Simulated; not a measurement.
# Simulated STM of Rh(511), part 3 of 3

Wanted: filled- and empty-state images of Rh(511).

Plane-wave DFT, PBEsol, built-in PAW (the session's first sound run).

So far, work function, upper face (eV): step 2 (relaxing the slab) 5.03; step 3 (images and spectra) 5.04.

## Step 4: The same run with other settings

Level of this step: plane-wave DFT, PBEsol, built-in PAW; Tersoff-Hamann images.

A run with a changed input: it repeats the earlier run that gave the images with kpoints.mp_grid.grid from [22, 10, 1] to [6, 3, 1]; its output block differs too.

Input file input.yaml:

```yaml
crystal:
  lattice:
    - [2.68700577, -1.0e-09, 0.0]
    - [-1.3435028825, 6.9810457705, 0.0]
    - [0.0, 0.0, 24.3131034097]
  atoms:
    - { symbol: Rh, position: [0.555555555, 0.11111111, 0.3496057191] }
    - { symbol: Rh, position: [0.74074074, 0.48148148, 0.3796845752] }
    - { symbol: Rh, position: [0.925925925, 0.85185185, 0.4097634314] }
    - { symbol: Rh, position: [0.1128152803, 0.2250718844, 0.4360564158] }
    - { symbol: Rh, position: [0.2983659825, 0.5966166464, 0.4662169874] }
    - { symbol: Rh, position: [0.4831517688, 0.9658933124, 0.4975856288] }
    - { symbol: Rh, position: [0.6650202611, 0.3289179476, 0.5261221795] }
    - { symbol: Rh, position: [0.8509105974, 0.7012003683, 0.5550578686] }
    - { symbol: Rh, position: [0.0397294607, 0.0785792199, 0.5877823016] }
    - { symbol: Rh, position: [0.2247853394, 0.4483149329, 0.6122393683] }
    - { symbol: Rh, position: [0.4081435979, 0.8153812671, 0.6398452859] }
kpoints:
  mp_grid: { grid: [6, 3, 1] }
hamiltonian:
  xc: pbesol
scf:
  occupations: { method: fermi_dirac, width: 0.05 }
  convergence: { dr2_threshold: 1.0e-09 }
  n_extra_bands: 23
efield:
  axis: 3
  dipole_correction: true
  ramp_position: 0.97
  ramp_width: 0.06
output:
  band_densities: [{ e_range: [-0.7, 0] }, { e_range: [0, 0.7] }]
  write_potential: true
  write_density: true
  volumetric_format: npy
```

The run is started by

```console
$ dft run input.yaml --threads 4 --pin off --max-ram 6144MiB --backend cpu --events-out ev --progress --plain --runs-dir out
```

Numbers of over 12 decimals in the logs are rounded to 6 here.

What it wrote:

```text
[...]
Crystal: 11 atoms, lattice volume = 456.068 Å³
Basis set: ecut = 420 eV, 8983 PW (Γ)
Bands: 117, of which v1, the nominal top of the filled ones, is band 94 counted from 1 (93 counted from 0)
Symmetry: 1 space group operations
[...]
k-points: 10 of 18 (time reversal used)
[...]
SCF iter   1: F=—  HF=-69719.280370 eV  |F-HF|=—  |Δ(HF+E_count)|=         —  Δρ=1.02e-2  dr2=1.16e0  ethr=1.77e-3  p=-0.009 e·Å  D=-3.64e-3 V/Å  ΔV_dip=0.09 eV  dr2_dipole=1.36e-2  V_vac-E_F(+/−)=4.74/4.65 eV  ⟨swp⟩=8.0  Hψ=5204  notcnv=0  defer=45
[...]
SCF iter  12: F=-69719.201834 eV  HF=-69719.201834 eV  |F-HF|=9.31e-10  |Δ(HF+E_count)|=   1.59e-9  Δρ=2.30e-7  dr2=3.85e-10  ethr=1.00e-12  p=-0.008 e·Å  D=-3.17e-3 V/Å  ΔV_dip=0.08 eV  dr2_dipole=6.79e-14  V_vac-E_F(+/−)=5.05/4.97 eV  ⟨swp⟩=2.8  Hψ=2326  notcnv=0
SCF 1 converged in 12 iterations: F = -69719.201834 eV  dr2 = 3.85e-10
[...]
SCF converged after 12 iterations
Free energy (F): -69719.201834 eV
[...]
Internal energy: -69719.052320 eV  (E = F + TS)
E sigma→0 (E₀):  -69719.127077 eV
Entropy (-TS):   -0.149513 eV (-13.592 meV/atom)
Fermi energy:    4.020701 eV
Dipole field:    D = -0.003175 V/Å  (p = -0.008001 e·Å, saw-weighted, corrected)
Work function:   Φ+ = 5.0487 eV   Φ− = 4.9715 eV
[...]
--- Band table (eV; the first three rows and the last of 10) ---
  k-point 0: bands = [... 90 lower, 3.5384, 3.6568, 3.6591, 3.7120, 3.8020, 3.9488, 4.2338, 4.3254, ... 19 higher]
  k-point 1: bands = [... 90 lower, 3.3970, 3.6839, 3.8274, 3.8806, 3.9283, 4.1026, 4.2248, 4.3626, ... 19 higher]
  k-point 2: bands = [... 90 lower, 3.4557, 3.5246, 3.7092, 3.7726, 3.8478, 3.9003, 4.0730, 4.1691, ... 19 higher]
  k-point 9: bands = [... 90 lower, 4.2898, 4.3358, 4.5091, 4.5914, 4.6160, 4.6983, 4.8050, 5.0652, ... 19 higher]
--- Band densities, each state counted as filled ---
  window                                       electrons  max residual (eV)  cut levels
  e_range: [-0.7, 0]                           12.333333             2.1e-6           0
  e_range: [0, 0.7]                            13.666667             4.1e-4           0
```

Elapsed: 11 s, on 4 threads of Intel Xeon 6975P-C (Granite Rapids), shared host; peak memory 1.5 GiB.

| quantity | this run | earlier run | difference |
| --- | --- | --- | --- |
| work function, upper face (eV) | 5.049 | 5.039 | 0.010 |
| work function, lower face (eV) | 4.972 | 4.957 | 0.015 |
| dipole along the normal (e·Å) | -0.008001 | -0.008463 | 4.6e-4 |
| decay constant at -0.7 V (Å⁻¹) | 1.267 | 1.258 | 0.0087 |
| corrugation at -0.7 V, setpoint from 3 Å (Å) | 0.9349 | 0.9347 | 1.2e-4 |
| decay constant at +0.7 V (Å⁻¹) | 1.184 | 1.185 | -0.0012 |
| corrugation at +0.7 V, setpoint from 3 Å (Å) | 1.079 | 0.9576 | 0.12 |

What moves beyond 0.01 in its unit (for the dipole 0.5 % and 5e-5 e·Å, for corrugations under 0.1 Å a tenth of their size): corrugation at +0.7 V, setpoint from 3 Å (+0.122 Å), dipole along the normal (+0.000462 e·Å), work function, lower face (+0.0145 eV) and work function, upper face (+0.0101 eV).

The change shows in the results, which are not taken further.

## Step 5: The same run with other settings: efield.amplitude = -0.05 and efield.ramp_width = 0.04

Another changed input: it repeats the earlier run that gave the images with efield.amplitude to -0.05 and efield.ramp_width from 0.06 to 0.04; its output block differs too.

input.yaml: that of step 4 with these lines changed.

```diff
@@ -18,3 +18,3 @@
 kpoints:
-  mp_grid: { grid: [6, 3, 1] }
+  mp_grid: { grid: [22, 10, 1] }
 hamiltonian:
@@ -29,3 +29,4 @@
   ramp_position: 0.97
-  ramp_width: 0.06
+  ramp_width: 0.04
+  amplitude: -0.05
 output:
```

What it wrote:

```text
[...]
Crystal: 11 atoms, lattice volume = 456.068 Å³
Basis set: ecut = 420 eV, 8983 PW (Γ)
Bands: 117, of which v1, the nominal top of the filled ones, is band 94 counted from 1 (93 counted from 0)
Symmetry: 1 space group operations
[...]
k-points: 112 of 220 (time reversal used)
[...]
SCF iter   1: F=—  HF=-69725.534204 eV  |F-HF|=—  |Δ(HF+E_count)|=         —  Δρ=6.61e-2  dr2=2.23e1  ethr=3.10e-3  p=-0.048 e·Å  D=-1.92e-2 V/Å  ΔV_dip=0.47 eV  dr2_dipole=2.80e-2  V_vac-E_F(+/−)=5.48/6.16 eV  ⟨swp⟩=8.0  Hψ=58256  notcnv=0  defer=325
[...]
SCF iter  14: F=-69719.306939 eV  HF=-69719.306939 eV  |F-HF|=5.82e-11  |Δ(HF+E_count)|=   2.01e-9  Δρ=1.25e-7  dr2=9.11e-11  ethr=1.00e-12  p=-0.059 e·Å  D=-2.32e-2 V/Å  ΔV_dip=0.56 eV  dr2_dipole=6.01e-13  V_vac-E_F(+/−)=4.70/5.28 eV  ⟨swp⟩=14.4  Hψ=44017  notcnv=0
SCF 1 converged in 14 iterations: F = -69719.306939 eV  dr2 = 9.11e-11
[...]
SCF converged after 14 iterations
Free energy (F): -69719.306939 eV
[...]
Internal energy: -69719.155860 eV  (E = F + TS)
E sigma→0 (E₀):  -69719.231400 eV
Entropy (-TS):   -0.151079 eV (-13.734 meV/atom)
Fermi energy:    4.034335 eV
Dipole field:    D = -0.023234 V/Å  (p = -0.058560 e·Å, saw-weighted, corrected)
Work function:   not extracted (applied field tilts the vacuum); planar V_es + V_field profile in the machine report
[...]
--- Band table (eV; the first three rows and the last of 112) ---
  k-point 0: bands = [... 90 lower, 3.5223, 3.6431, 3.6525, 3.7058, 3.7932, 3.9355, 4.2272, 4.3129, ... 19 higher]
  k-point 1: bands = [... 90 lower, 3.5717, 3.5839, 3.6371, 3.7538, 3.8411, 3.9773, 4.2219, 4.3541, ... 19 higher]
  k-point 2: bands = [... 90 lower, 3.5266, 3.6967, 3.7684, 3.8037, 3.9124, 4.0383, 4.2131, 4.2986, ... 19 higher]
  k-point 111: bands = [... 90 lower, 4.2757, 4.3702, 4.4803, 4.5561, 4.6352, 4.7613, 4.8440, 5.0653, ... 19 higher]
--- Band densities, each state counted as filled ---
  window                                       electrons  max residual (eV)  cut levels
  e_range: [-0.7, 0]                           12.463636             3.5e-6           0
  e_range: [0, 0.7]                            13.454545             4.6e-4           0
```

It took 2.2 min on 4 threads; peak memory 5.6 GiB; 8.9 min of CPU time.

This step gave:

| Property | Result |
| --- | --- |
| energy at zero smearing | -69719.2314 eV |
| dipole along the normal | -0.05856 e·Å |
| decay constant at -0.7 V | 1.240 Å⁻¹ |
| decay constant at +0.7 V | 1.166 Å⁻¹ |

Tip height over the top atom over a1 and a2. Constant current at the density 1.844e-04 e/Å^3, sample bias -0.7 V.

Ten even steps from '_' (2.38 Å) to '@' (3.32 Å):
```
##########%%%%%%%%%%%%%%%%##########
%%%%%%%%%%%%%%%%%%%%%%%%%%%%%%%%%%%%
@@@@@@@@@@@@@@@@@@@@@@@@@@@@@@@@@@@@
@@@@@@@@@@@@@@@@@@@@@@@@@@@@@@@@@@@@
@@@@@@@@@@@@@@@@@@@@@@@@@@@@@@@@@@@@
@@@@@@@@@@@@@@@@@@@@@@@@@@@@@@@@@@@@
%%@@@@@@@@@@@@@@@@@@@@@@@@%%%%%%%%%%
%%%%%%%%%%%%%%%%%%%%%%%%%%%%%%%%%%%%
####################################
************************************
++++++++++++++++++++++++++++++++++++
====================================
--------==--------------------------
------------------::::::::::::::::::
::::::::::::::::::::::::..::::::::::
....................................
..............____________________..
____________________________________
____________________________________
____________________________________
::::::::::::::::::::::::::::::::::::
------------------------------------
++++++++++++++++++++++++++++++++++++
************************************
```
Columns: a1 from 0 to 0.944; rows upwards: a2 from 0 to 0.958.

Tip height over the top atom over a1 and a2. Constant current at the density 1.704e-04 e/Å^3, sample bias +0.7 V.

Ten even steps from '0' (2.38 Å) to '9' (3.33 Å):
```
777888888888888777
888899999999988888
999999999999999999
999999999999999999
999999999999999999
999999999999999999
888899999888888888
788888888888777777
777777777777666666
566666666665555555
455555555544444444
444444444443333334
333333333333333333
222333222222222222
222222222211111122
111111111111111111
011110000000000000
000000000000000000
000000000000000000
000000000000000000
111122222222222221
333333444444444333
555555555655555555
666677777777777666
```
Columns: a1 from 0 to 0.944; rows upwards: a2 from 0 to 0.958.

| quantity | this run | earlier run | difference |
| --- | --- | --- | --- |
| dipole along the normal (e·Å) | -0.05856 | -0.008463 | -0.050 |
| decay constant at -0.7 V (Å⁻¹) | 1.240 | 1.258 | -0.018 |
| corrugation at -0.7 V, setpoint from 3 Å (Å) | 0.9408 | 0.9347 | 0.0060 |
| decay constant at +0.7 V (Å⁻¹) | 1.166 | 1.185 | -0.019 |
| corrugation at +0.7 V, setpoint from 3 Å (Å) | 0.9653 | 0.9576 | 0.0077 |

The applied field differs between the two, so the dipoles differ in any case.

Besides the dipole, what moves beyond 0.01 in its unit (for the dipole 0.5 % and 5e-5 e·Å, for corrugations under 0.1 Å a tenth of their size): decay constant at +0.7 V (-0.0194 Å⁻¹) and decay constant at -0.7 V (-0.0183 Å⁻¹).

## Step 6: Summary of results

| Quantity | Value |
| --- | --- |
| work function | 5.04 eV |
| filled states, sample bias -0.2 V, setpoint the mean density at 3 Å | corrugation 0.89 Å, highest over Rh |
| filled states, sample bias -0.2 V, setpoint the mean density at 4.5 Å | corrugation 0.60 Å, highest over Rh |
| filled states, sample bias -0.7 V, setpoint the mean density at 3 Å | corrugation 0.93 Å, highest over Rh |
| filled states, sample bias -0.7 V, setpoint the mean density at 4.5 Å | corrugation 0.66 Å, highest over Rh |
| filled states, sample bias -1.5 V, setpoint the mean density at 3 Å | corrugation 0.87 Å, highest over Rh |
| filled states, sample bias -1.5 V, setpoint the mean density at 4.5 Å | corrugation 0.61 Å, highest over Rh |
| empty states, sample bias +0.2 V, setpoint the mean density at 3 Å | corrugation 0.84 Å, highest over Rh |
| empty states, sample bias +0.2 V, setpoint the mean density at 4.5 Å | corrugation 0.55 Å, highest over Rh |
| empty states, sample bias +0.7 V, setpoint the mean density at 3 Å | corrugation 0.96 Å, highest over Rh |
| empty states, sample bias +0.7 V, setpoint the mean density at 4.5 Å | corrugation 0.67 Å, highest over Rh |
| empty states, sample bias +1.5 V, setpoint the mean density at 3 Å | corrugation 0.94 Å, highest over Rh |
| empty states, sample bias +1.5 V, setpoint the mean density at 4.5 Å | corrugation 0.65 Å, highest over Rh |

The bright spots lie over Rh in the filled states and over Rh in the empty states, with corrugations from 0.55 to 0.96 Å. Between 3 and 5 Å the density falls as exp(−2κz) with κ from 1.10 to 1.27 Å⁻¹, so the current drops by a factor of 9.0 to 13 per ångström. On this stepped face the corrugation is mostly the profile of the step. The Tersoff-Hamann model takes an s-wave tip and leaves out forces between tip and sample. The in-plane cell was held at the value typed in, not relaxed. Spin-orbit coupling is left out, which matters for the bands of elements this heavy.

[Logs are printed without paths, hosts, clocks, repeated set-up lines and the standing remarks that a program may print on its own settings, such as how far it seeks lower states.]

[Hosts, paths, dates, database ids (printed as entryN), source tags and the programs' standing remarks are cut or masked in the printed files.]
